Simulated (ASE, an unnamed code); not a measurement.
# How settings change the result for Pb(100)/Ir(100) interface (55 atoms), part 2 of 2

One fixed geometry of Pb(100)/Ir(100) interface (55 atoms) is solved on a ladder of settings. A setting counts as converged where the r.m.s. difference of forces stays under 1 % of the r.m.s. force.

unnamed code; Kohn-Sham DFT, PBE, PAW (set soft_2), plane waves.

The cell: 16 Pb and 39 Ir. The host structure and its lattice constant were typed by rule, without a check against the phase diagram. Beside vacuum, support functions can miss their usual error bounds without a warning. No spin–orbit coupling is included.

So far. Step 3 (Support functions low): Forces differ from the reference by 1.7 meV/Å r.m.s., 0.48 % of their size, within a tolerance of 1 %; the energy by -2.1 meV/atom. Step 4 (Support functions high): Forces differ from the reference by 1.0 meV/Å r.m.s., 0.29 % of their size, well within a tolerance of 1 %; the energy by -2.3 meV/atom. It took 11 min and 24 cycles; the reference's time can't be set against it, since the two runs asked for unlike analyses.

## Step 5: Cutoff 500 eV

The basis is enlarged, to see how much basis error the reference still holds. It goes from 420 to 500 eV.

This step: Kohn-Sham DFT, PBE, PAW (set soft_2), plane waves (unnamed code).

Input file input.yaml:

```yaml
crystal:
  lattice:
    - [9.8438, 0.0, 0.0]
    - [0.0, 9.8438, 0.0]
    - [0.0, 0.0, 21.13748]
  atoms:
    [... the 55 atom lines of step 2 ...]
kpoints:
  mp_grid: { grid: [2, 2, 1] }
hamiltonian:
  xc: pbe
scf:
  occupations: { method: cold, width: 0.15 }
output:
  forces: true
  populations: intrinsic
  dos:
    method: { smearing: { sigma: 0.15 } }
    de: 0.1
    projected:
      site_lists:
        Ir: [16, 17, 18, 19, 20, 21, 22, 23, 24, 25, 26, 27, 28, 29, 30, 31, 32, 33, 34, 35, 36, 37, 38, 39, 40, 41, 42, 43, 44, 45, 46, 47, 48, 49, 50, 51, 52, 53, 54]
        Pb: [0, 1, 2, 3, 4, 5, 6, 7, 8, 9, 10, 11, 12, 13, 14, 15]
  eigenvalues: true
basis:
  ecutwfc: "500 eV"
```

On the command line:

```bash
dft run input.yaml --threads 8 --pin off --max-ram 15872MiB --backend cpu --events-out ev --progress --plain --runs-dir out
```

Numbers of over 12 decimals in the logs are rounded to 6 here.

The program printed:

```text
[...]
Crystal: 55 atoms, lattice volume = 2048.230 Å³
Basis set: ecut = 500 eV, 52009 PW (Γ), exchange–correlation on 144×144×320 points (8 copies of the dense FFT grid, shifted against one another)
Bands: 533, of which v1, the nominal top of the filled ones, is band 444 counted from 1 (443 counted from 0)
Symmetry: 1 space group operations
[...]
k-points: 4
[...]
SCF iter   1: F=—  HF=-655951.267700 eV  |F-HF|=—  |Δ(HF+E_count)|=         —  Δρ=1.06e-2  dr2=2.60e1  ethr=1.77e-3  ⟨swp⟩=7.2  Hψ=8754  notcnv=0  defer=8
[...]
SCF iter  10: F=—  HF=-655950.649403 eV  |F-HF|=—  |Δ(HF+E_count)|=   5.32e-8  S|Δr|=    0.00e0  Δρ=1.49e-6  dr2=1.25e-7  ethr=6.50e-11  ⟨swp⟩=2.2  Hψ=2894  notcnv=0  defer=47
SCF iter  11: F=-655950.649403 eV  HF=-655950.649403 eV  |F-HF|=1.51e-8  |Δ(HF+E_count)|=   2.40e-8  S|Δr|=    0.00e0  Δρ=3.94e-7  dr2=1.18e-8  ethr=1.13e-11  ⟨swp⟩=13.8  Hψ=9074  notcnv=0
SCF 1 converged in 11 iterations: F = -655950.649403 eV  dr2 = 1.18e-8
[...]
SCF converged after 11 iterations
[...]
Free energy (F): -655950.649403 eV
[...]
Internal energy: -655950.554121 eV  (E = F + TS)
E sigma→0 (E₀):  -655950.617642 eV
Entropy (-TS):   -0.095282 eV (-1.732 meV/atom)
Fermi energy:    7.189977 eV
[...]
Σ components = -655950.649403   (vs F -655950.649403, Δ=0.00e0)
--- Forces (eV/Å), atoms counted from 1 ---
  atom   1  Pb    -0.04211203    -0.02868109     0.11980611
  atom   2  Pb     0.00023017     0.01931475     0.92365406
  atom   3  Pb     0.02206615    -0.06745114     0.12150618
  atom   4  Pb     0.03345946    -0.06025198     0.96186216
[...]
atom  55  Ir     0.14474601    -0.38969405    -0.83448073
  max |Σ_I F_I| component: 1.89e-5 eV/Å
--- Band table (eV) ---
[...]
--- intrinsic populations: 55 sites ---
  site symbol       q [e]
     0     Pb     13.9976
     1     Pb     14.1090
     2     Pb     13.9632
[...]
54     Ir     17.0720
  spilling = 0.000000 (of n_electrons = 887.000000)
```

Run time: 2.8 min. Hardware: 8 threads of Arm Neoverse V1, shared host; peak memory 12 GiB.

Forces differ from the reference by 0.90 meV/Å r.m.s., 0.25 % of their size, well within a tolerance of 1 %; the energy by -1.8 meV/atom.

## Step 6: Γ point alone

Γ alone is the cheapest sampling; it is sound only if the cell is large enough.

input.yaml, the sections that differ from step 5:

```yaml
kpoints:
  mp_grid: { grid: [1, 1, 1] }
output:
  forces: true
  populations: true
  dos:
    method: { smearing: { sigma: 0.1 } }
    de: 0.1
    projected:
      site_lists:
        Ir: [16, 17, 18, 19, 20, 21, 22, 23, 24, 25, 26, 27, 28, 29, 30, 31, 32, 33, 34, 35, 36, 37, 38, 39, 40, 41, 42, 43, 44, 45, 46, 47, 48, 49, 50, 51, 52, 53, 54]
        Pb: [0, 1, 2, 3, 4, 5, 6, 7, 8, 9, 10, 11, 12, 13, 14, 15]
  eigenvalues: true
# crystal, hamiltonian, scf: as in step 5
# basis: removed
```

The program printed:

```text
[...]
Crystal: 55 atoms, lattice volume = 2048.230 Å³
Basis set: ecut = 420 eV, 40003 PW (Γ), exchange–correlation on 144×144×288 points (8 copies of the dense FFT grid, shifted against one another)
Bands: 533, of which v1, the nominal top of the filled ones, is band 444 counted from 1 (443 counted from 0)
Symmetry: 1 space group operations
[...]
k-points: 1
[...]
SCF iter   1: F=—  HF=-655949.145604 eV  |F-HF|=—  |Δ(HF+E_count)|=         —  Δρ=1.13e-2  dr2=2.51e1  ethr=1.77e-3  ⟨swp⟩=7.0  Hψ=2142  notcnv=0  defer=1
[...]
SCF iter  14: F=-655948.282471 eV  HF=-655948.282471 eV  |F-HF|=1.66e-8  |Δ(HF+E_count)|=   1.48e-8  S|Δr|=    0.00e0  Δρ=6.06e-7  dr2=1.98e-8  ethr=1.13e-11  ⟨swp⟩=14.0  Hψ=2671  notcnv=0
SCF 1 converged in 14 iterations: F = -655948.282471 eV  dr2 = 1.98e-8
[...]
SCF converged after 14 iterations
[...]
Free energy (F): -655948.282471 eV
[...]
Internal energy: -655948.058940 eV  (E = F + TS)
E sigma→0 (E₀):  -655948.207960 eV
Entropy (-TS):   -0.223531 eV (-4.064 meV/atom)
Fermi energy:    7.253623 eV
[...]
--- Forces (eV/Å), atoms counted from 1 ---
  atom   1  Pb    -0.11802920    -0.18559660     0.75003827
  atom   2  Pb    -0.03827470     0.04090047     0.69840229
  atom   3  Pb    -0.05442504    -0.07901202     0.76653281
  atom   4  Pb     0.08574872     0.00780612     0.69752112
  atom   5  Pb    -0.02914209     0.13911890     0.78562697
  atom   6  Pb    -0.11986342     0.07151825     0.84399479
  atom   7  Pb     0.11144359     0.16012127     0.70429365
  atom   8  Pb    -0.12176729     0.12192853     0.06015711
  atom   9  Pb     0.12678969    -0.27866363     0.69880648
  atom  10  Pb     0.12802428     0.00899123     0.23907448
  atom  11  Pb    -0.15445749     0.02917940     0.63662931
  atom  12  Pb     0.04609017    -0.13517070     0.84755730
  atom  13  Pb     0.24984470     0.11359532     0.70305613
  atom  14  Pb    -0.13061529    -0.02596273     0.46693649
[...]
atom  54  Ir    -0.58683088    -0.26824113    -0.24848106
  atom  55  Ir     0.20359809    -0.50258745    -0.74086668
  max |Σ_I F_I| component: 2.18e-5 eV/Å
--- Band table (eV) ---
[...]
--- Löwdin populations: 55 sites ---
  site symbol       q [e]
     0     Pb     13.9486
     1     Pb     14.0540
     2     Pb     13.8939
[...]
54     Ir     16.9222
  spilling = 0.008433 (of n_electrons = 887.000000)
```

The job ended after 31 s (8 threads; peak memory 3 GiB).

Forces differ from the reference by 166 meV/Å r.m.s., 46 % of their size, far over a tolerance of 1 %; the energy by +41 meV/atom. The setting is coarser than the default on purpose.

## Step 7: Changed: scf.occupations.width = 0.3

Changed here: scf.occupations.width = 0.3.

input.yaml, the sections that differ from step 6:

```yaml
kpoints:
  mp_grid: { grid: [2, 2, 1] }
scf:
  occupations: { method: cold, width: 0.3 }
output:
  forces: true
  populations: true
  dos:
    method: { smearing: { sigma: 0.08 } }
    de: 0.1
    projected:
      site_lists:
        Ir: [16, 17, 18, 19, 20, 21, 22, 23, 24, 25, 26, 27, 28, 29, 30, 31, 32, 33, 34, 35, 36, 37, 38, 39, 40, 41, 42, 43, 44, 45, 46, 47, 48, 49, 50, 51, 52, 53, 54]
        Pb: [0, 1, 2, 3, 4, 5, 6, 7, 8, 9, 10, 11, 12, 13, 14, 15]
  eigenvalues: true
# crystal, hamiltonian: as in step 6
```

The program printed:

```text
[...]
Crystal: 55 atoms, lattice volume = 2048.230 Å³
Basis set: ecut = 420 eV, 40003 PW (Γ), exchange–correlation on 144×144×288 points (8 copies of the dense FFT grid, shifted against one another)
Bands: 533, of which v1, the nominal top of the filled ones, is band 444 counted from 1 (443 counted from 0)
Symmetry: 1 space group operations
[...]
k-points: 4
[...]
SCF iter   1: F=—  HF=-655951.202082 eV  |F-HF|=—  |Δ(HF+E_count)|=         —  Δρ=1.02e-2  dr2=2.69e1  ethr=1.77e-3  ⟨swp⟩=6.8  Hψ=8393  notcnv=0
[...]
SCF iter  10: F=-655950.606635 eV  HF=-655950.606635 eV  |F-HF|=2.74e-8  |Δ(HF+E_count)|=   1.55e-7  S|Δr|=    0.00e0  Δρ=8.31e-7  dr2=4.00e-8  ethr=1.13e-11  ⟨swp⟩=13.8  Hψ=10377  notcnv=0
SCF 1 converged in 10 iterations: F = -655950.606635 eV  dr2 = 4.00e-8
[...]
SCF converged after 10 iterations
[...]
Free energy (F): -655950.606635 eV
[...]
Internal energy: -655950.595343 eV  (E = F + TS)
E sigma→0 (E₀):  -655950.602871 eV
Entropy (-TS):   -0.011292 eV (-0.205 meV/atom)
Fermi energy:    7.172425 eV
[...]
--- Forces (eV/Å), atoms counted from 1 ---
  atom   1  Pb    -0.03387098    -0.03087500     0.10824458
  atom   2  Pb     0.00788004     0.01957499     0.93773741
  atom   3  Pb     0.01950360    -0.06587291     0.12444981
  atom   4  Pb     0.02900308    -0.04760430     0.97306371
  atom   5  Pb     0.01190500     0.14180005     0.09455741
  atom   6  Pb    -0.11318645     0.09489526     1.03482651
  atom   7  Pb     0.05410759    -0.01691253     0.16095260
  atom   8  Pb    -0.18963670     0.04671792     0.42940035
  atom   9  Pb    -0.00388043    -0.09547501     0.10011126
  atom  10  Pb     0.12538543     0.07926964     0.61229176
  atom  11  Pb    -0.03533065    -0.03634277     0.06812102
  atom  12  Pb     0.04789110    -0.12204485     1.12531665
  atom  13  Pb     0.01898394     0.08409210     0.10785533
  atom  14  Pb    -0.00123410    -0.00544339     0.79482675
[...]
atom  54  Ir    -0.51058932    -0.20892986    -0.10590487
  atom  55  Ir     0.15332421    -0.38607890    -0.79218253
  max |Σ_I F_I| component: 3.09e-5 eV/Å
--- Band table (eV) ---
[...]
--- Löwdin populations: 55 sites ---
  site symbol       q [e]
     0     Pb     13.9486
     1     Pb     14.0523
     2     Pb     13.9199
[...]
54     Ir     16.9024
  spilling = 0.008177 (of n_electrons = 887.000000)
```

Run time: 2.2 min. Hardware: 8 threads; peak memory 10 GiB; 17 min of CPU time.

Forces differ from the reference by 25 meV/Å r.m.s., 7.0 % of their size, far over a tolerance of 1 %; the energy by -1.0 meV/atom.

## Step 8: Cost against change

Each row is set against the plane-wave reference (Kohn-Sham DFT, PBE, PAW (set soft_2), plane waves; r.m.s. force component 0.362 eV/Å). Energies are set beside the reference only for runs with its functional, potentials and electron count. Times are for 8 threads of Arm Neoverse V1, shared host. The reference's time includes the DOS and grids, which some other runs skip.

| run | Δ force, r.m.s. (meV/Å) | share of r.m.s. force (%) | Δ energy (meV/atom) | cycles | time | host memory (GiB) |
| --- | --- | --- | --- | --- | --- | --- |
| reference | - | - | - | 11 | 2.5 min | 10 |
| support functions low | 1.74 | 0.481 | -2.14 | 14 | 95 s | 4.0 |
| support functions high | 1.04 | 0.288 | -2.30 | 24 | 11 min | 8.7 |
| cutoff 500 eV | 0.898 | 0.248 | -1.80 | 11 | 2.8 min | 12 |
| Γ point alone | 166 | 46.0 | 41.2 | 14 | 31 s | 3.0 |
| scf.occupations.width = 0.3 | 25.3 | 6.99 | -1.02 | 10 | 2.2 min | 10 |

## Step 9: The reference in detail

With the settings judged, the reference run is read for its physics.

Length of the force by element:

| element | coordination | atoms | mean length of the force (eV/Å) | spread | least | most |
| --- | --- | --- | --- | --- | --- | --- |
| Ir | all | 39 | 0.574 | 0.264 | 0.134 | 1.13 |
| Pb | all | 16 | 0.488 | 0.376 | 0.0972 | 1.12 |

Intrinsic-atomic-orbital charges by element:

| element | coordination | atoms | mean charge (e) | spread | least | most |
| --- | --- | --- | --- | --- | --- | --- |
| Ir | all | 39 | 0.0185 | 0.07 | -0.074 | 0.116 |
| Pb | all | 16 | -0.0451 | 0.0517 | -0.123 | 0.0368 |

By region:

| region | atoms | mean length of the force (eV/Å) | net charge (e) |
| --- | --- | --- | --- |
| Pb | 16 | 0.488 | -0.72 |
| Ir | 39 | 0.574 | 0.72 |

Density of states as counts of states in windows of 1 eV (from the Fermi level), total and the larger projections:

| from (eV) | to (eV) | total | Ir d | Pb p | Ir s | Pb s |
| --- | --- | --- | --- | --- | --- | --- |
| -10 | -9 | 6.1 | 0.1 | 1.0 | 2.3 | 2.7 |
| -9 | -8 | 10.3 | 0.2 | 1.4 | 2.2 | 6.4 |
| -8 | -7 | 22.6 | 3.5 | 1.5 | 6.3 | 11.0 |
| -7 | -6 | 42.9 | 30.1 | 0.2 | 8.8 | 3.3 |
| -6 | -5 | 38.3 | 32.7 | 0.1 | 4.5 | 0.3 |
| -5 | -4 | 36.8 | 33.9 | 0.3 | 1.6 | 0.1 |
| -4 | -3 | 59.9 | 53.6 | 2.3 | 2.4 | 0.2 |
| -3 | -2 | 68.6 | 53.9 | 9.5 | 3.2 | 0.6 |
| -2 | -1 | 61.5 | 47.6 | 8.5 | 2.9 | 0.8 |
| -1 | 0 | 62.9 | 49.2 | 8.6 | 2.3 | 1.1 |
| 0 | 1 | 64.4 | 50.8 | 7.2 | 3.4 | 0.7 |
| 1 | 2 | 31.7 | 14.7 | 11.3 | 3.2 | 0.7 |
| 2 | 3 | 28.3 | 6.8 | 12.5 | 5.1 | 0.5 |
| 3 | 4 | 22.3 | 2.6 | 9.5 | 3.3 | 0.3 |

The curve was stored every 0.10 eV, coarse against its broadening of 0.08 eV, so these counts are rough.

Between -26 and -10 eV lie 164 more states.

The stored curve holds about 574 of the 887 electrons; the rest, give or take the few that broadening carries across the Fermi level, lie in deeper levels below its range.

The levels nearest the highest filled one (over half full), pooled over k-points and spins:

| level less the highest filled one (eV) | occupation |
| --- | --- |
| -0.0368 | 2.01 |
| -0.0323 | 1.99 |
| -0.0313 | 1.98 |
| -0.0234 | 1.94 |
| -0.0037 | 1.81 |
| 0 | 1.78 |
| 0.0944 | 0.885 |
| 0.100 | 0.832 |
| 0.104 | 0.794 |
| 0.105 | 0.784 |
| 0.109 | 0.748 |
| 0.113 | 0.715 |

Planar average of the electrostatic potential energy along the normal, with the Fermi level as zero, after a running mean with a triangular window 4 Å wide at its base:

| height (Å) | potential energy (eV) |
| --- | --- |
| 0.0 | 4.57 |
| 0.6 | 4.47 |
| 1.2 | 4.36 |
| 1.8 | 4.25 |
| 2.3 | 4.12 |
| 2.9 | 3.92 |
| 3.7 | 3.10 |
| 4.3 | 1.39 |
| 4.8 | -1.19 |
| 5.4 | -3.78 |
| 6.0 | -5.21 |
| 6.6 | -5.45 |
| 7.2 | -5.24 |
| 7.8 | -5.36 |
| 8.4 | -5.25 |
| 9.0 | -4.55 |
| 9.5 | -4.20 |
| 10.1 | -5.37 |
| 10.9 | -8.73 |
| 11.4 | -11.50 |
| 12.0 | -12.84 |
| 12.6 | -13.19 |
| 13.2 | -13.27 |
| 13.8 | -13.11 |
| 14.4 | -12.72 |
| 15.0 | -11.37 |
| 15.6 | -8.11 |
| 16.1 | -3.66 |
| 16.7 | 0.69 |
| 17.3 | 3.68 |
| 18.1 | 4.89 |
| 18.6 | 4.97 |
| 19.2 | 4.90 |
| 19.8 | 4.80 |
| 20.4 | 4.70 |
| 21.0 | 4.60 |

Electrostatic potential energy in the ca plane at fractional y = 0.004, with atoms of Pb and Ir within 0.2 Å of it. With pseudopotentials it is smooth inside the atoms' cores, unlike the true potential.

Ten even steps from '0' (-42 eV) to '9' (12 eV), each cell a mean:
```
99999999841321589999999986457888888644689999
99999999873124789999999998788888888877899999
99999999988778899888999998889988889888999999
99999999999999988545789987678887788866899999
99999999999999984111379875357887788643689999
99999999999999972243158875357888888633689999
99999999999999973132168987678888888766799999
99999999999999986322589998888875678888999999
99999999998888998777899999998620048999999999
99999999986446899999999999998400027999999999
99999999851112689999999999998510037999999999
99999999731431489999999998788764478888899999
99999999841321589999999973126888887522489999
99999999873224799999999830002799985000058999
99999999988778899888899720001799985000058999
99999999999999988544689851004889986200279999
99999999999999985111268986567876678755789999
99999999999999983243158999888731147888999999
99999999999999984122158999998500016899999999
99999999999999987322489999998510017899999999
99999999998888998877899999998742258999999999
99999999986446899999999998788887788877899999
99999999851112689999999986457898898744689999
99999999831431489999999974247888888522589999
```
Columns run along c (16.0 Å, from fractional 0.09 to 0.85 of the cell; values clipped at the 3rd and 97th percentile), rows up along a (9.8 Å). Atoms in or near the plane, at fractional coordinates: Pb at (0.28, 0.00), Pb at (0.40, 0.25), Pb at (0.28, 0.50), Pb at (0.40, 0.75), Ir at (0.54, 0.40), Ir at (0.72, 0.40).

Valence density in the ca plane at fractional y = 0.004, with atoms of Pb and Ir within 0.2 Å of it. It is the smooth field of the valence electrons, not physical close to the nuclei.

Ten steps, logarithmic in the rise over the least value, from '0' (0.0 e/Å³) to '9' (8.9 e/Å³), each cell a mean:
```
00000001257997421100001235654333333466531000
00000000235665321111111233443333333344321000
00000000123333212222111223333334333333321000
00000000011111123455322234543344433444421000
00000000000111135787632245654344434566531000
00000000000001136899742345654333334566531000
00000000000011135898642234543333333455421000
00000000001111124676532223333345543333321000
00000000112222122333211122233578864332211000
00000000134554221111111112223689974322211000
00000001247886421110001112233578864322211000
00000001358997521100001123443456643344321000
00000001357987421100011246775333334677631000
00000001235665321111112369997432235899852100
00000000123332212222212479997432236899852100
00000000011111123455422368986433335788742100
00000000000111124788642235654345544455421000
00000000000001135899742222333468864333211000
00000000000001135898742112223589975322210000
00000000001111123566531112223589974322211000
00000000012222112333211122333467753333211000
00000000124554211111111223433334433344321000
00000001246886421110011235654333333466531000
00000001358997521100001246764333334577531000
```
Columns run along c (16.0 Å, from fractional 0.09 to 0.85 of the cell), rows up along a (9.8 Å). Atoms in or near the plane, at fractional coordinates: Pb at (0.28, 0.00), Pb at (0.40, 0.25), Pb at (0.28, 0.50), Pb at (0.40, 0.75), Ir at (0.54, 0.40), Ir at (0.72, 0.40).

Mean intrinsic-atomic-orbital charges: Ir +0.02, Pb -0.05 e. Among metals such projection charges depend strongly on the orbitals used and are no measure of ionicity. By these charges the region 'Ir' has given 0.72 e to 'Pb'; where the regions aren't neutral units, this includes their ionic charge. Within 0.4 eV of the Fermi level the largest share is Ir d (75 % of the projected weight). The potential slopes across the vacuum by 0.18 eV/Å: the slab bears a dipole, and with periodic images along the normal there is no flat vacuum level to read.

## Step 10: Local order

These statistics describe the geometry on which the runs were made.

Normalised to the volume that the atoms fill. Pair distribution functions g(r), in bins of 0.2 Å:

| r (Å) | total | Ir-Ir | Ir-Pb | Pb-Pb |
| --- | --- | --- | --- | --- |
| 2.60 | 1.79 | 3.57 | 0.00 | 0.00 |
| 2.80 | 5.23 | 10.35 | 0.08 | 0.00 |
| 3.00 | 0.13 | 0.00 | 0.31 | 0.00 |
| 3.20 | 0.14 | 0.00 | 0.34 | 0.00 |
| 3.40 | 1.01 | 0.00 | 0.25 | 10.70 |
| 3.60 | 0.68 | 0.00 | 0.21 | 7.05 |
| 3.80 | 1.72 | 3.18 | 0.29 | 0.00 |
| 4.00 | 0.24 | 0.29 | 0.22 | 0.00 |
| 4.20 | 0.10 | 0.00 | 0.24 | 0.00 |
| 4.40 | 0.09 | 0.00 | 0.21 | 0.00 |
| 4.60 | 1.04 | 1.84 | 0.26 | 0.00 |
| 4.80 | 2.63 | 4.78 | 0.33 | 1.14 |
| 5.00 | 0.42 | 0.00 | 0.33 | 3.32 |
| 5.20 | 0.17 | 0.00 | 0.41 | 0.00 |
| 5.40 | 1.40 | 2.33 | 0.54 | 0.00 |
| 5.60 | 0.25 | 0.15 | 0.42 | 0.00 |
| 5.80 | 0.19 | 0.00 | 0.47 | 0.00 |
| 6.00 | 1.58 | 1.75 | 0.50 | 5.83 |
| 6.20 | 1.30 | 2.21 | 0.45 | 0.09 |
| 6.40 | 0.18 | 0.00 | 0.44 | 0.00 |
| 6.60 | 0.46 | 0.54 | 0.46 | 0.00 |
| 6.80 | 0.29 | 0.13 | 0.52 | 0.07 |
| 7.00 | 0.40 | 0.00 | 0.53 | 2.16 |
| 7.20 | 1.94 | 3.39 | 0.57 | 0.00 |
| 7.40 | 0.27 | 0.01 | 0.63 | 0.00 |
| 7.60 | 0.32 | 0.16 | 0.57 | 0.00 |
| 7.80 | 0.99 | 0.58 | 0.61 | 5.34 |

A closer look about Ir37, which bears the longest force: 14 atoms, nearest first, numbered in the order of the input, with positions taken from that point.

| atom | x | y | z | distance (Å) | intrinsic-atomic-orbital charge (e) | Fx | Fy | Fz (eV/Å) |
| --- | --- | --- | --- | --- | --- | --- | --- | --- |
| Ir37 | 0.00 | 0.00 | 0.00 | 0.00 | -0.07 | 0.22 | -0.10 | -1.11 |
| Ir34 | -2.23 | 1.52 | 0.01 | 2.70 | -0.07 | -0.10 | -0.09 | -1.11 |
| Ir40 | -1.51 | -2.24 | -0.02 | 2.70 | -0.06 | 0.28 | -0.36 | -0.85 |
| Ir22 | 1.54 | 2.23 | -0.03 | 2.71 | -0.06 | -0.08 | 0.29 | -0.77 |
| Ir25 | 2.28 | -1.50 | -0.01 | 2.73 | -0.06 | 0.14 | -0.10 | -0.85 |
| Ir36 | -1.91 | -0.39 | -1.93 | 2.74 | 0.10 | 0.47 | 0.28 | -0.12 |
| Ir24 | 0.42 | -1.89 | -1.95 | 2.75 | 0.10 | -0.32 | 0.04 | 0.38 |
| Ir21 | -0.34 | 1.92 | -1.95 | 2.76 | 0.11 | -0.17 | -0.64 | 0.15 |
| Ir48 | 1.94 | 0.38 | -1.94 | 2.77 | 0.11 | -0.60 | -0.24 | 0.18 |
| Ir52 | -3.75 | -0.77 | 0.00 | 3.83 | -0.06 | 0.03 | 0.08 | -0.93 |
| Ir31 | -0.74 | 3.77 | -0.05 | 3.84 | -0.06 | 0.11 | 0.12 | -0.51 |
| Ir35 | 0.00 | 0.01 | -3.87 | 3.87 | 0.01 | 0.18 | -0.24 | 0.41 |
| Ir49 | 3.81 | 0.77 | -0.05 | 3.89 | -0.04 | 0.02 | -0.17 | -0.31 |
| Ir28 | 0.81 | -3.81 | -0.06 | 3.89 | -0.07 | -0.19 | 0.06 | -0.58 |

## Step 11: Outcome

* free energy per atom: -11926.3736 eV/atom
* r.m.s. force component: 0.3621 eV/Å
* wall time of the 6 DFT runs: 20 min

Tightening the reference moves its forces by 0.25 % with a cutoff of 500 eV, within the tolerance. No finished run tests a denser k-mesh on its own, so convergence there is open, and in a cell without a clear gap sampling can be the largest error. Of the other numerical variants, support functions high (0.29 %) and support functions low (0.48 %) stay within 1 % of the reference; scf.occupations.width = 0.3 (7.0 %) and Γ point alone (46 %) lie over 1 %. Differences between support functions and plane waves include what basis error the plane-wave run still has.

41 levels are partly filled, by over 2 % (on the run's k-points), as in a metal.

**Limits.** The geometry was built by rule, was displaced at random and isn't relaxed at this level: its force components are 0.36 eV/Å r.m.s. The slab bears a dipole and has periodic images along its normal, so a spurious field crosses the vacuum.

[Logs are printed without paths, hosts, clocks, repeated set-up lines and the standing remarks that a program may print on its own settings, such as how far it seeks lower states.]

[Hosts, paths, dates, database ids (printed as entryN), source tags and the programs' standing remarks are cut or masked in the printed files.]
